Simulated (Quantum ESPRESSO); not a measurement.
# NaMgI3 (invented, perovskite type): band edges, effective masses and transport, part 3 of 5

Wanted: the gap, valleys, effective masses and constant-relaxation-time transport of NaMgI3 (invented, perovskite type).

Quantum ESPRESSO 7.5; DFT PBE, scalar-relativistic, plane waves, GBRV ultrasoft pseudopotentials.

So far, gap on the ground-state mesh (eV): step 2 (a first look on a coarse mesh) 1.16; step 3 (relaxing cell and atoms, occupations fixed, SCF threshold …) 1.18. The relaxed cell has a = 5.815 Å (conventional setting).

## (4) Ground state

The self-consistent density of the unstrained cell, on which its band runs build.

scf.in reads:

```
&control
   calculation = 'scf'
   prefix = 'x'
   outdir = './tmp'
   pseudo_dir = './pseudo'
   tprnfor = .true.
   tstress = .true.
/
&system
   ibrav = 0
   nat = 5
   ntyp = 3
   ecutwfc = 45.0
   ecutrho = 270.0
   occupations = 'fixed'
   nbnd = 22
/
&electrons
   conv_thr = 1.0d-12
   mixing_beta = 0.7
   electron_maxstep = 100
/
ATOMIC_SPECIES
 Na     22.9898  Na.upf
 Mg     24.3050  Mg.upf
 I     126.9045  I.upf
CELL_PARAMETERS angstrom
     5.815176115    0.000000000    0.000000000
     0.000000000    5.815176115    0.000000000
     0.000000000    0.000000000    5.815176115
ATOMIC_POSITIONS crystal
 Na     0.000000000   0.000000000   0.000000000
 Mg     0.500000000   0.500000000   0.500000000
 I      0.500000000   0.500000000   0.000000000
 I      0.500000000   0.000000000   0.500000000
 I      0.000000000   0.500000000   0.500000000
K_POINTS automatic
 4 4 4 0 0 0
```

Started as:

```bash
$ OMP_NUM_THREADS=1 mpirun -n 4 pw.x -nk 4 -in scf.in > scf.out
```

The log of the run:

```text
[banner, memory and clock lines left out]
Program PWSCF v.7.5

     Message from routine setup:
     using ibrav=0 with symmetry is DISCOURAGED, use correct ibrav instead

     G-vector sticks info

     bravais-lattice index     =            0
     lattice parameter (alat)  =      10.9891  a.u.
     unit-cell volume          =    1327.0437 (a.u.)^3
     number of atoms/cell      =            5
     number of atomic types    =            3
     number of electrons       =        40.00
     number of Kohn-Sham states=           22
     kinetic-energy cutoff     =      45.0000  Ry
     charge density cutoff     =     270.0000  Ry
     scf convergence threshold =      1.0E-12
     mixing beta               =       0.7000
     number of iterations used =            8  plain     mixing
     Exchange-correlation= SLA  PW   PBE  PBE
                           (   1   4   3   4   0   0   0)

     celldm(1)=  10.989090  celldm(2)=   0.000000  celldm(3)=   0.000000
     celldm(4)=   0.000000  celldm(5)=   0.000000  celldm(6)=   0.000000

     crystal axes: (cart. coord. in units of alat)
               a(1) = (   1.000000   0.000000   0.000000 )
               a(2) = (   0.000000   1.000000   0.000000 )
               a(3) = (   0.000000   0.000000   1.000000 )

     reciprocal axes: (cart. coord. in units 2 pi/alat)
               b(1) = (  1.000000  0.000000  0.000000 )
               b(2) = (  0.000000  1.000000  0.000000 )
               b(3) = (  0.000000  0.000000  1.000000 )

     PseudoPot. # 1 for Na read from file:
     ./pseudo/Na.upf
     Pseudo is Ultrasoft, Zval =  9.0
     Using radial grid of  819 points,  5 beta functions with:
                l(1) =   0
                l(2) =   0
                l(3) =   1
                l(4) =   1
                l(5) =   2
     Q(r) pseudized with  8 coefficients,  rinner =    1.250   1.250   1.250
                                                       1.250   1.250

     PseudoPot. # 2 for Mg read from file:
     ./pseudo/Mg.upf
     Pseudo is Ultrasoft, Zval = 10.0
     Using radial grid of  821 points,  7 beta functions with:
                l(1) =   0
                l(2) =   0
                l(3) =   0
                l(4) =   1
                l(5) =   1
                l(6) =   2
                l(7) =   2
     Q(r) pseudized with  8 coefficients,  rinner =    1.200   1.200   1.200
                                                       1.200   1.200

     PseudoPot. # 3 for I  read from file:
     ./pseudo/I.upf
     Pseudo is Ultrasoft + core correction, Zval =  7.0
     Using radial grid of  893 points,  6 beta functions with:
                l(1) =   0
                l(2) =   0
                l(3) =   1
                l(4) =   1
                l(5) =   2
                l(6) =   2
     Q(r) pseudized with  8 coefficients,  rinner =    1.500   1.500   1.500
                                                       1.500   1.500

     atomic species   valence    mass     pseudopotential
     Na                9.00    22.98980     Na( 1.00)
     Mg               10.00    24.30500     Mg( 1.00)
     I                 7.00   126.90450     I ( 1.00)

     48 Sym. Ops., with inversion, found

   Cartesian axes

     site n.     atom                  positions (alat units)
         1        Na     tau(   1) = (   0.0000000   0.0000000   0.0000000  )
         2        Mg     tau(   2) = (   0.5000000   0.5000000   0.5000000  )
         3        I      tau(   3) = (   0.5000000   0.5000000   0.0000000  )
         4        I      tau(   4) = (   0.5000000   0.0000000   0.5000000  )
         5        I      tau(   5) = (   0.0000000   0.5000000   0.5000000  )

     number of k points=    10
                       cart. coord. in units 2pi/alat
        k(    1) = (   0.0000000   0.0000000   0.0000000), wk =   0.0312500
        k(    2) = (   0.0000000   0.0000000   0.2500000), wk =   0.1875000
        k(    3) = (   0.0000000   0.0000000  -0.5000000), wk =   0.0937500
        k(    4) = (   0.0000000   0.2500000   0.2500000), wk =   0.3750000
        k(    5) = (   0.0000000   0.2500000  -0.5000000), wk =   0.3750000
        k(    6) = (   0.0000000  -0.5000000  -0.5000000), wk =   0.0937500
        k(    7) = (   0.2500000   0.2500000   0.2500000), wk =   0.2500000
        k(    8) = (   0.2500000   0.2500000  -0.5000000), wk =   0.3750000
        k(    9) = (   0.2500000  -0.5000000  -0.5000000), wk =   0.1875000
        k(   10) = (  -0.5000000  -0.5000000  -0.5000000), wk =   0.0312500

     Dense  grid:    99561 G-vectors     FFT dimensions: (  60,  60,  60)

     Smooth grid:    54339 G-vectors     FFT dimensions: (  48,  48,  48)

     Check: negative core charge=   -0.000002

     Initial potential from superposition of free atoms

     starting charge      39.6932, renormalised to      40.0000
     Starting wfcs are   22 randomized atomic wfcs

     per-process dynamical memory:    73.9 Mb

     Self-consistent Calculation

     iteration #  1     ecut=    45.00 Ry     beta= 0.70
     Davidson diagonalization with overlap
     ethr =  1.00E-02,  avg # of iterations =  2.6

     Threshold (ethr) on eigenvalues was too large:
     Diagonalizing with lowered threshold

     Davidson diagonalization with overlap
     ethr =  3.89E-04,  avg # of iterations =  1.9

     total energy              =    -417.93526675 Ry
     estimated scf accuracy    <       0.14172545 Ry

     iteration #  2     ecut=    45.00 Ry     beta= 0.70
     Davidson diagonalization with overlap
     ethr =  3.54E-04,  avg # of iterations =  2.0

     total energy              =    -417.96782536 Ry
     estimated scf accuracy    <       0.01477325 Ry

     iteration #  3     ecut=    45.00 Ry     beta= 0.70
     Davidson diagonalization with overlap
     ethr =  3.69E-05,  avg # of iterations =  2.7

     total energy              =    -417.96972023 Ry
     estimated scf accuracy    <       0.00057804 Ry

     iteration #  4     ecut=    45.00 Ry     beta= 0.70
     Davidson diagonalization with overlap
     ethr =  1.45E-06,  avg # of iterations =  4.7

     total energy              =    -417.96982449 Ry
     estimated scf accuracy    <       0.00005267 Ry

     iteration #  5     ecut=    45.00 Ry     beta= 0.70
     Davidson diagonalization with overlap
     ethr =  1.32E-07,  avg # of iterations =  3.4

     total energy              =    -417.96984036 Ry
     estimated scf accuracy    <       0.00000085 Ry

     iteration #  6     ecut=    45.00 Ry     beta= 0.70
     Davidson diagonalization with overlap
     ethr =  2.13E-09,  avg # of iterations =  7.0

     total energy              =    -417.96984195 Ry
     estimated scf accuracy    <       0.00000107 Ry

     iteration #  7     ecut=    45.00 Ry     beta= 0.70
     Davidson diagonalization with overlap
     ethr =  2.13E-09,  avg # of iterations =  2.0

     total energy              =    -417.96984210 Ry
     estimated scf accuracy    <       0.00000002 Ry

     iteration #  8     ecut=    45.00 Ry     beta= 0.70
     Davidson diagonalization with overlap
     ethr =  6.23E-11,  avg # of iterations =  3.8

     total energy              =    -417.96984212 Ry
     estimated scf accuracy    <          3.8E-09 Ry

     iteration #  9     ecut=    45.00 Ry     beta= 0.70
     Davidson diagonalization with overlap
     ethr =  9.54E-12,  avg # of iterations =  3.2

     total energy              =    -417.96984212 Ry
     estimated scf accuracy    <          1.7E-11 Ry

     iteration # 10     ecut=    45.00 Ry     beta= 0.70
     Davidson diagonalization with overlap
     ethr =  1.00E-13,  avg # of iterations =  7.7

     total energy              =    -417.96984212 Ry
     estimated scf accuracy    <          3.3E-12 Ry

     iteration # 11     ecut=    45.00 Ry     beta= 0.70
     Davidson diagonalization with overlap
     ethr =  1.00E-13,  avg # of iterations =  1.0

     End of self-consistent calculation

          k = 0.0000 0.0000 0.0000 (  6763 PWs)   bands (ev):

   -73.7862 -50.4372 -40.5476 -40.5476 -40.5476 -22.3356 -22.3356 -22.3356
    -9.7858  -8.9661  -8.9661  -0.9235  -0.9235  -0.9235   1.3506   1.3506
     1.3506   1.6530   1.6530   1.6530   3.3684   4.6017

          k = 0.0000 0.0000 0.2500 (  6807 PWs)   bands (ev):

   -73.7862 -50.4372 -40.5476 -40.5476 -40.5476 -22.3356 -22.3356 -22.3356
    -9.6916  -9.0755  -8.9629  -0.8317  -0.8032  -0.8032   0.9520   1.1511
     1.1511   1.2363   1.5661   1.5661   4.2154   5.3358

          k = 0.0000 0.0000-0.5000 (  6816 PWs)   bands (ev):

   -73.7862 -50.4372 -40.5476 -40.5476 -40.5476 -22.3356 -22.3356 -22.3356
    -9.5394  -9.2429  -8.9597  -0.6546  -0.6498  -0.6498   0.3662   0.8675
     0.8675   1.1302   1.5502   1.5502   5.5514   5.9561

          k = 0.0000 0.2500 0.2500 (  6767 PWs)   bands (ev):

   -73.7862 -50.4372 -40.5476 -40.5476 -40.5476 -22.3356 -22.3356 -22.3356
    -9.6031  -9.1039  -9.0251  -1.2943  -0.6771  -0.1598   0.3150   1.0382
     1.1125   1.3215   1.3587   1.7433   4.7529   5.7883

          k = 0.0000 0.2500-0.5000 (  6754 PWs)   bands (ev):

   -73.7862 -50.4372 -40.5476 -40.5476 -40.5476 -22.3356 -22.3356 -22.3356
    -9.4545  -9.2370  -9.0428  -1.4435  -0.5129  -0.0448   0.2973   0.7623
     0.8866   1.2445   1.3598   1.7809   5.9717   6.0300

          k = 0.0000-0.5000-0.5000 (  6784 PWs)   bands (ev):

   -73.7862 -50.4372 -40.5476 -40.5476 -40.5476 -22.3356 -22.3356 -22.3356
    -9.2646  -9.2311  -9.2311  -1.7362  -0.3261  -0.3106   0.7760   0.7760
     0.9061   0.9061   1.1632   2.1755   6.0631   7.2807

          k = 0.2500 0.2500 0.2500 (  6746 PWs)   bands (ev):

   -73.7862 -50.4372 -40.5476 -40.5476 -40.5476 -22.3356 -22.3356 -22.3356
    -9.5241  -9.0994  -9.0994  -1.7492  -0.0795  -0.0795   0.2228   0.5892
     0.5892   1.7314   1.7620   1.7620   5.1129   5.8248

          k = 0.2500 0.2500-0.5000 (  6754 PWs)   bands (ev):

   -73.7862 -50.4372 -40.5476 -40.5476 -40.5476 -22.3356 -22.3356 -22.3356
    -9.3878  -9.2313  -9.0950  -1.9869  -0.0642   0.1232   0.1822   0.2144
     0.9083   1.6253   1.7635   1.8691   5.6076   6.1724

          k = 0.2500-0.5000-0.5000 (  6784 PWs)   bands (ev):

   -73.7862 -50.4372 -40.5476 -40.5476 -40.5476 -22.3356 -22.3356 -22.3356
    -9.2426  -9.2256  -9.2256  -2.2973  -0.2657   0.0723   0.0723   0.5028
     1.1706   1.7455   1.7455   2.1824   5.2635   7.0861

          k =-0.5000-0.5000-0.5000 (  6776 PWs)   bands (ev):

   -73.7862 -50.4372 -40.5476 -40.5476 -40.5476 -22.3356 -22.3356 -22.3356
    -9.2202  -9.2202  -9.2202  -2.6470  -0.2186  -0.2186  -0.2186   1.1780
     1.1780   2.1895   2.1895   2.1895   4.8052   6.6173

     highest occupied, lowest unoccupied level (ev):     2.1895    3.3684

!    total energy              =    -417.96984212 Ry
     estimated scf accuracy    <          8.5E-13 Ry

     The total energy is the sum of the following terms:
     one-electron contribution =    -221.34876028 Ry
     hartree contribution      =     117.03205211 Ry
     xc contribution           =    -176.54186683 Ry
     ewald contribution        =    -137.11126713 Ry

     convergence has been achieved in  11 iterations

     Forces acting on atoms (cartesian axes, Ry/au):

     atom    1 type  1   force =     0.00000000    0.00000000    0.00000000
     atom    2 type  2   force =     0.00000000    0.00000000    0.00000000
     atom    3 type  3   force =     0.00000000    0.00000000    0.00000000
     atom    4 type  3   force =     0.00000000    0.00000000    0.00000000
     atom    5 type  3   force =     0.00000000    0.00000000    0.00000000

     Total force =     0.000000     Total SCF correction =     0.000000

     Computing stress (Cartesian axis) and pressure

          total   stress  (Ry/bohr**3)                   (kbar)     P=        0.00
   0.00000002   0.00000000   0.00000000            0.00        0.00        0.00
   0.00000000   0.00000002   0.00000000            0.00        0.00        0.00
   0.00000000   0.00000000   0.00000002            0.00        0.00        0.00

     XML data file, charge density, pseudopotentials, collected wavefunctions
```

Wall time 28 s (4 MPI ranks of Intel Xeon Platinum 8488C (Sapphire Rapids), shared host); peak memory 0.2 GiB; 1.8 min of CPU time.

At this level the gap is 1.18 eV on the k-mesh of the self-consistent run, which can miss the band edges.

(Part 3 of 5 ends here.)

[Launcher and loader lines and one remark on files are left out of these logs.]

[Logs are printed without paths, hosts, clocks, repeated set-up lines and the standing remarks that a program may print on its own settings, such as how far it seeks lower states.]

[Hosts, paths, dates, database ids (printed as entryN), source tags and the programs' standing remarks are cut or masked in the printed files.]
